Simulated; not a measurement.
# Tc of Cu-Rh-Cu stack of (111) layers from its phonons

Wanted: λ, ω_log and Tc of Cu-Rh-Cu stack of (111) layers. The cell shown first is a relaxed one, from steps not shown here.

Calculated with an electronic-structure code; DFT PBEsol, scalar-relativistic, plane waves, PAW; PAW set soft_1.

Report form: the programs' logs are mostly left out.

## Step 1: The cell after earlier relaxation steps

The cell holds 3 atoms: 2 Cu and 1 Rh. Cell: a = 2.561 Å, b = 2.561 Å, c = 32.576 Å, α = 90.0°, β = 90.0°, γ = 120.0°. Vacuum lies along c.

Structure file:

```cif
data_structure
_symmetry_space_group_name_H-M 'P 1'
_symmetry_Int_Tables_number 1
_cell_length_a 2.5611
_cell_length_b 2.5611
_cell_length_c 32.5757
_cell_angle_alpha 90.000
_cell_angle_beta 90.000
_cell_angle_gamma 120.000
_cell_volume 185.05
loop_
_atom_site_label
_atom_site_type_symbol
_atom_site_fract_x
_atom_site_fract_y
_atom_site_fract_z
_atom_site_occupancy
Cu1 Cu 0.00000 0.00000 0.17008 1
Rh2 Rh 0.33333 0.66667 0.23619 1
Cu3 Cu 0.66667 0.33333 0.30229 1
```

## Step 2: Resistivity: q 3×3×1, k 9×9×1, scattering 18×18×1

The run that gives the couplings also evaluates McMillan's and Allen and Dynes's formulas and, where asked, the Eliashberg equations, over a range of μ*.

input.yaml reads:

```yaml
crystal:
  lattice:
    - [2.5611385499, -2.7516e-06, 0.0]
    - [-1.280566892, 2.2180124226, 0.0]
    - [0.0, 0.0, 32.5757230251]
  atoms:
    - { symbol: Cu, position: [0.0, 0.0, 0.1700783996] }
    - { symbol: Rh, position: [0.3333333333, 0.6666666667, 0.2361860086] }
    - { symbol: Cu, position: [0.6666666667, 0.3333333333, 0.3022936176] }
  periodic: [true, true, false]
kpoints:
  mp_grid: { grid: [9, 9, 1] }
hamiltonian:
  xc: pbesol
  pseudopotentials: { kind: paw, paw: { folder: soft_1 }, xc_functional: pbe }
scf:
  occupations: { method: methfessel_paxton, width: 0.2 }
output:
  eigenvalues: true
phonons:
  method: dfpt
  qmesh: [3, 3, 1]
  temperatures: { t_max: 1000, t_step: 50 }
  qpath:
    path:
      - [0.0, 0.0, 0.0]
      - [0.5, 0.0, 0.0]
      - [0.33333333, 0.33333333, 0.0]
      - [0.0, 0.0, 0.0]
    npoints: 10
  electrical_resistivity:
    mesh: [18, 18, 1]
    temperatures: [20.0, 50.0, 77.0, 100.0, 150.0, 200.0, 300.0, 400.0, 600.0, 800.0]
  superconductivity: { mesh: [18, 18, 1] }
```

The run is started by

```sh
dft run input.yaml --threads 4 --pin off --max-ram 12288MiB --backend cpu --events-out ev --progress --plain --runs-dir out
```

It took 4.2 min on 4 threads of Arm Neoverse V2, shared host; peak memory 2.4 GiB; 16 min of CPU time.

Numbers from this step:

```
metallic on mesh                                                               : yes
gap on the k-mesh                                                              : 0 eV
zero point energy                                                              : 0.08444 eV/cell
share of imaginary modes in the plain interpolation between solved wavevectors : 0
highest frequency, solved or plainly interpolated                              : 284 cm⁻¹
cell height                                                                    : 32.58 Å
sheet resistance 300K                                                          : 244.3 Ω/square, mean in the plane
resistivity at 300 K                                                           : 79.58 μΩ cm, mean of the axes, of the whole cell with its vacuum
coupling constant λ                                                            : 0.792
density of states at the Fermi level                                           : 1.821 states/eV a spin and cell
log mean phonon energy ħω_log                                                  : 9.282 meV
transport coupling constant λ_tr                                               : 1.315, 1.315, 0 (xx, yy, zz)
Drude plasma energy                                                            : 3.602, 3.602, 0 eV (xx, yy, zz), of the whole cell with its vacuum
second-moment phonon energy ħω₂                                                : 12.74 meV
```

Transition temperatures:

```csv
μ*,McMillan Tc (K),Allen–Dynes Tc (K),isotropic Fermi-surface Tc (K),isotropic full bandwidth Tc (K),anisotropic Fermi-surface Tc (K),anisotropic full bandwidth Tc (K),anisotropic narrow window Tc (K)
0.08,5.62,5.94,5.5,5.43,7.11,7.09,7.08
0.1,4.94,5.19,4.73,4.68,6.38,6.39,6.37
0.12,4.29,4.49,4.02,3.98,5.7,5.73,5.7
0.13,3.98,4.15,3.69,3.66,5.38,5.41,5.39
0.14,3.68,3.83,3.38,3.35,5.07,5.11,5.09
0.16,3.09,3.21,2.8,2.77,4.49,4.54,4.51
0.2,2.06,2.13,1.82,1.81,3.47,3.53,3.51
```

## Step 3: Coupling and resistivity: scattering mesh 24×24×1

The next rung changes the scattering mesh, which samples the Fermi surface.

input.yaml, as its differences from that of step 2:

```diff
@@ -31,4 +31,4 @@
   electrical_resistivity:
-    mesh: [18, 18, 1]
+    mesh: [24, 24, 1]
     temperatures: [20.0, 50.0, 77.0, 100.0, 150.0, 200.0, 300.0, 400.0, 600.0, 800.0]
-  superconductivity: { mesh: [18, 18, 1] }
+  superconductivity: { mesh: [24, 24, 1] }
```

Elapsed: 4.3 min, on 4 threads; peak memory 2.4 GiB; 17 min of CPU time.

Numbers from this step:

```yaml
sheet_resistance_300k: 261.8 Ω/square, mean in the plane
resistivity_at_300_k: 85.3 μΩ cm, mean of the axes, of the whole cell with its vacuum
coupling_constant_lambda: 0.7626
density_of_states_at_the_fermi_level: 1.765 states/eV a spin and cell
log_mean_phonon_energy_omega_log: 9.234 meV
transport_coupling_constant_lambda_tr: 1.299, 1.299, 0 (xx, yy, zz)
drude_plasma_energy: 3.407, 3.407, 0 eV (xx, yy, zz), of the whole cell with its vacuum
second_moment_phonon_energy_omega: 12.69 meV
```

Transition temperatures:

```csv
μ*,McMillan Tc (K),Allen–Dynes Tc (K),isotropic Fermi-surface Tc (K),isotropic full bandwidth Tc (K),anisotropic Fermi-surface Tc (K),anisotropic full bandwidth Tc (K),anisotropic narrow window Tc (K)
0.08,5.2,5.48,5.06,5.12,6.72,6.82,6.79
0.1,4.54,4.75,4.32,4.37,6.01,6.11,6.09
0.12,3.91,4.08,3.64,3.68,5.36,5.46,5.43
0.13,3.61,3.75,3.33,3.37,5.05,5.15,5.12
0.14,3.31,3.44,3.03,3.07,4.75,4.86,4.82
0.16,2.75,2.85,2.48,2.52,4.2,4.31,4.27
0.2,1.78,1.83,1.57,1.61,3.22,3.35,3.3
```

Between step 2 and this run (scattering mesh 24×24×1) the value for the coupling constant λ moves from 0.792 to 0.763 (-4 %).

## Step 4: Coupling and resistivity: q 3×3×1, k 12×12×1, scattering 24×24×1

The next rung changes the k mesh of the density and its response.

input.yaml, as its differences from that of step 3:

```diff
@@ -11,3 +11,3 @@
 kpoints:
-  mp_grid: { grid: [9, 9, 1] }
+  mp_grid: { grid: [12, 12, 1] }
 hamiltonian:
```

Run time: 6.4 min. Hardware: 4 threads; peak memory 2.1 GiB.

This step gave:

* zero point energy: 0.08563 eV/cell
* highest frequency, solved or plainly interpolated: 291.7 cm⁻¹
* sheet resistance 300K: 202.5 Ω/square, mean in the plane
* resistivity at 300 K: 65.98 μΩ cm, mean of the axes, of the whole cell with its vacuum
* coupling constant λ: 0.5853
* density of states at the Fermi level: 1.785 states/eV a spin and cell
* log mean phonon energy ħω_log: 11.64 meV
* transport coupling constant λ_tr: 0.9526, 0.9526, 0 (xx, yy, zz)
* Drude plasma energy: 3.391, 3.391, 0 eV (xx, yy, zz), of the whole cell with its vacuum
* second-moment phonon energy ħω₂: 15.05 meV

Transition temperatures:

```csv
μ*,McMillan Tc (K),Allen–Dynes Tc (K),isotropic Fermi-surface Tc (K),isotropic full bandwidth Tc (K),anisotropic Fermi-surface Tc (K),anisotropic full bandwidth Tc (K),anisotropic narrow window Tc (K)
0.08,3.53,3.65,3.35,3.36,4.92,5.06,5.04
0.1,2.86,2.95,2.64,2.65,4.2,4.34,4.31
0.12,2.26,2.32,2.04,2.05,3.55,3.68,3.65
0.13,1.98,2.03,1.77,1.78,3.25,3.38,3.35
0.14,1.72,1.77,1.52,1.53,2.97,3.09,3.06
0.16,1.26,1.29,1.1,1.1,2.46,2.58,2.54
0.2,0.578,0.589,0.501,0.499,1.64,1.73,1.69
```

The Eliashberg function α²F has structure finer than the step of the table below, so its rows give means over 1 meV, whole bins alone (the curve runs from 0.141 to 36.0 meV). Peaks (meV: height): α²F 8.9: 2.54, 18.2: 0.346; α²F tr 8.9: 4.38, 18.2: 0.543.

Eliashberg function α²F against phonon energy; means over each step:

```csv
phonon energy (meV),α²F,α²F tr
1,2.0e-4,1.3e-4
2,8.1e-4,4.4e-4
3,0.00233,0.00152
4,0.00498,0.00454
5,0.0100,0.0111
6,0.0192,0.0247
7,0.0373,0.0654
8,0.203,0.386
9,1.37,2.49
10,0.0116,0.00861
11,0.0113,0.0102
12,0.0160,0.0135
13,0.0255,0.0201
14,0.0427,0.0323
15,0.0800,0.0604
16,0.0980,0.0806
17,0.153,0.143
18,0.298,0.413
19,0.124,0.185
20,0.0701,0.112
21,0.0427,0.0584
22,0.0702,0.0696
23,0.104,0.136
24,0.0914,0.154
25,0.163,0.280
26,0.133,0.204
27,0.0504,0.0824
28,0.0416,0.0656
29,0.0345,0.0494
30,0.0345,0.0379
31,0.0518,0.0792
32,0.0925,0.156
33,0.118,0.218
34,0.0768,0.173
35,0.0900,0.163
```

The Eliashberg function α²F has structure finer than the step of the table below, so its rows give means over 2 meV, whole bins alone (the curve runs from 0.141 to 36.0 meV). Peaks (meV: height): α²F 8.9: 2.54, 18.2: 0.346; Cu 8.9: 0.646, 18.2: 0.291, 25.0: 0.185; Rh 8.9: 1.89.

Eliashberg function α²F against phonon energy; means over each step:

```csv
phonon energy (meV),α²F,Cu,Rh
2,9.6e-4,5.5e-4,4.3e-4
4,0.00527,0.00296,0.00234
6,0.0200,0.0104,0.00964
8,0.503,0.144,0.358
10,0.306,0.0737,0.232
12,0.0165,0.0131,0.00339
14,0.0462,0.0320,0.0142
16,0.104,0.0766,0.0273
18,0.232,0.193,0.0395
20,0.0676,0.0545,0.0131
22,0.0694,0.0375,0.0319
24,0.107,0.0695,0.0374
26,0.129,0.0721,0.0570
28,0.0415,0.00690,0.0347
30,0.0364,0.00430,0.0321
32,0.0969,0.00913,0.0878
34,0.0826,0.00643,0.0762
```

Anisotropic full-bandwidth solution, weighted at the Fermi level. Gaps:

```csv
mu*,T (K),mean gap (meV),5 % (meV),95 % (meV),mean Z
0.1,1.08,0.544,0.293,0.96,1.57
0.1,2.17,0.51,0.274,0.896,1.57
0.1,3.25,0.407,0.219,0.701,1.57
0.1,3.9,0.274,0.148,0.466,1.58
0.13,0.845,0.406,0.196,0.747,1.57
0.13,1.69,0.38,0.183,0.693,1.57
0.13,2.53,0.302,0.146,0.54,1.58
0.13,3.04,0.204,0.0985,0.359,1.58
0.16,0.644,0.296,0.124,0.568,1.58
0.16,1.29,0.277,0.116,0.525,1.58
0.16,1.93,0.22,0.0924,0.406,1.58
0.16,2.32,0.148,0.0624,0.269,1.58
```

dTc/da2F against phonon energy:

```csv
phonon energy (meV),dTc/da2F (K/meV)
1,-
2,5.29
3,4.72
4,4.19
5,3.75
6,3.38
7,3.07
8,2.80
9,2.58
10,2.39
11,2.22
12,2.07
13,1.94
14,1.82
15,1.71
16,1.62
17,1.54
18,1.46
19,1.39
20,1.31
21,1.25
22,1.20
23,1.15
24,1.10
25,1.05
26,1.01
27,0.972
28,0.935
29,0.901
30,0.869
31,0.838
32,0.810
33,0.782
34,0.756
35,0.732
36,0.710
```

Table of share of the Fermi-level states by lambda of a state:

```csv
lambda of a state,share of the Fermi-level states
0.268,0.103
0.362,0.0203
0.456,0.659
0.550,0.0096
0.644,0.0152
0.738,0.0388
0.832,0
0.926,0.0016
1.020,0.0189
1.110,0.0705
1.210,0.0017
1.300,0.0022
1.400,0.002
1.490,0
1.580,0.0268
1.680,0.006
1.770,0
1.870,0.0244
1.960,0
2.050,0
2.150,0
2.240,0
2.340,0
2.430,0
```

## Step 5: Outcome

| Item | Value |
| --- | --- |
| meshes | q 3×3×1, k 12×12×1, scattering 24×24×1 |
| coupling constant λ | 0.585 |
| log mean phonon energy ħω_log | 11.6 meV |
| Allen–Dynes Tc at μ* = 0.1 | 2.95 K |
| Allen–Dynes Tc at μ* = 0.13 | 2.03 K |
| anisotropic Eliashberg Tc at μ* = 0.1 | 4.34 K |
| anisotropic Eliashberg Tc at μ* = 0.13 | 3.38 K |

What this shows: In the last run (PBEsol, q 3×3×1, k 12×12×1, scattering 24×24×1), with λ = 0.59 and ħω_log = 11.6 meV, Tc at μ* = 0.13 is 2.0 K by McMillan's formula, 2.0 K by Allen and Dynes's and 3.4 K by the anisotropic Eliashberg equations. Raising μ* from 0.10 to 0.16 lowers the Allen–Dynes value from 3.0 to 1.3 K. The mean gap at a quarter of Tc gives 2Δ/k_B Tc = 2.79, against 3.53 in weak-coupling theory. The gap spreads from 0.20 to 0.75 meV over nine tenths of the Fermi surface. By the run's own test λ is not converged in the fine mesh: it moves by 24 % between the two finest. The run's transport test calls it not converged in the mesh; ρ(300 K) moves by 26 % in the component that moves most. In 3 of the runs shown, the last among them, the self-energy step met imaginary modes and the program fell back to plain Fourier phonons, a sign of a lattice near an instability that the q mesh may not hold. Over the runs, λ takes the values 0.792, 0.763 and 0.585, in the order shown. The structure is a hand-built model. μ* is a typed number, phonons are harmonic, and spin fluctuations are left out; at μ* = 0.13 McMillan's formula turns 1 % in λ into about 3.8 % in Tc.

[Logs are printed without paths, hosts, clocks, repeated set-up lines and the standing remarks that a program may print on its own settings, such as how far it seeks lower states.]

[Hosts, paths, dates, database ids (printed as entryN), source tags and the programs' standing remarks are cut or masked in the printed files.]
